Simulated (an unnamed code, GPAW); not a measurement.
# TiGe2N4 monolayer: dipole along the normal against field, fitted and tested on a withheld row

System: TiGe2N4 monolayer, 4 N, 2 Ge and 1 Ti in the cell. Cell as run: a = 3.055, b = 3.055, c = 25.310 Å, angles 90.0, 90.0, 120.0°, 7 atoms.

Method: unnamed-code plane waves; layer without images along its normal, relaxation of atoms and in-plane cell; induced dipole against applied field (GPAW 26.7.0 and the unnamed code). Settings shared by all rows: cutoff 500 eV. The levels nearest the Fermi level on the mesh lie 1.32 eV apart, so the slab is gapped there: the smearing puts the Fermi level inside the gap, and from either face the ionisation energy is the work function plus 0.63 eV. Both are Kohn-Sham levels on the mesh, and semilocal gaps are too small, so the affinity tends to come out too large and the ionisation energy too small. The layer's cell and atoms come from the relaxation; spin-orbit coupling and temperature are left out.

Computed values, one withheld:

| field (V/Å) | dipole along the normal (e·Å) |
| --- | --- |
| -0.2 | -0.0746 |
| -0.1 | -0.0373 |
| -0.05 | -0.0187 |
| 0 | 0.0012 |
| 0.05 | ? |
| 0.1 | 0.0373 |
| 0.2 | 0.0746 |
| 0.3 | 0.1120 |

Q: Choose a law, fit it, and give the withheld dipole along the normal (field = 0.05 V/Å).

**Law.** In a weak field the induced dipole is proportional to the field, so the points should lie on a straight line whose intercept is the permanent dipole. In symbols, p = c0 + c1 F, with dipole along the normal in e·Å.

**Fit.** Least squares on 7 rows: the means are 0.0357143 for F and 0.0135 for the value; the sums about the means are Sxx = 0.183571 and Sxy = 0.06846. So c1 = Sxy/Sxx = 0.372934 and c0 = 0.0135 − c1 × 0.0357143 = 1.8093e-4.

| field (V/Å) | computed | fit | computed − fit |
| --- | --- | --- | --- |
| -0.2 | -0.0746 | -0.07441 | -0.00019 |
| -0.1 | -0.0373 | -0.03711 | -0.00019 |
| -0.05 | -0.0187 | -0.01847 | -0.00023 |
| 0 | 0.0012 | 0.00018 | 0.00102 |
| 0.1 | 0.0373 | 0.03747 | -0.00017 |
| 0.2 | 0.0746 | 0.07477 | -0.00017 |
| 0.3 | 0.1120 | 0.11206 | -0.00006 |

The slope, 0.373 e Å²/V, is the response of the cell; times 14.40 eV Å it is a polarisability volume α of 5.37 Å³. Over the cell's area of 8.083 Å², 4πα/A = 8.35 Å, which in a slab model is d (1 − 1/ε).

**Prediction.** At field = 0.05 V/Å the law predicts 0.01883 e·Å. The computed value is 0.0187 e·Å, 0.00013 below the prediction. The row lies between fitted rows, so this is an interpolation. The miss is smaller than the rms residual of the fit, 0.00042.

Wall times in the study that this comes from, which may hold more runs than are used here (GPAW, whole script, PBE, TiGe2N4, 7 atoms, k-mesh 12×12, cutoff 500 eV): 8 runs, 59 s to 4 min each, on 1 thread of Intel Xeon Platinum 8259CL at 2.50GHz (Skylake/Cascade Lake), shared host.

[Hosts, paths, dates, database ids (printed as entryN), source tags and the programs' standing remarks are cut or masked in the printed files.]
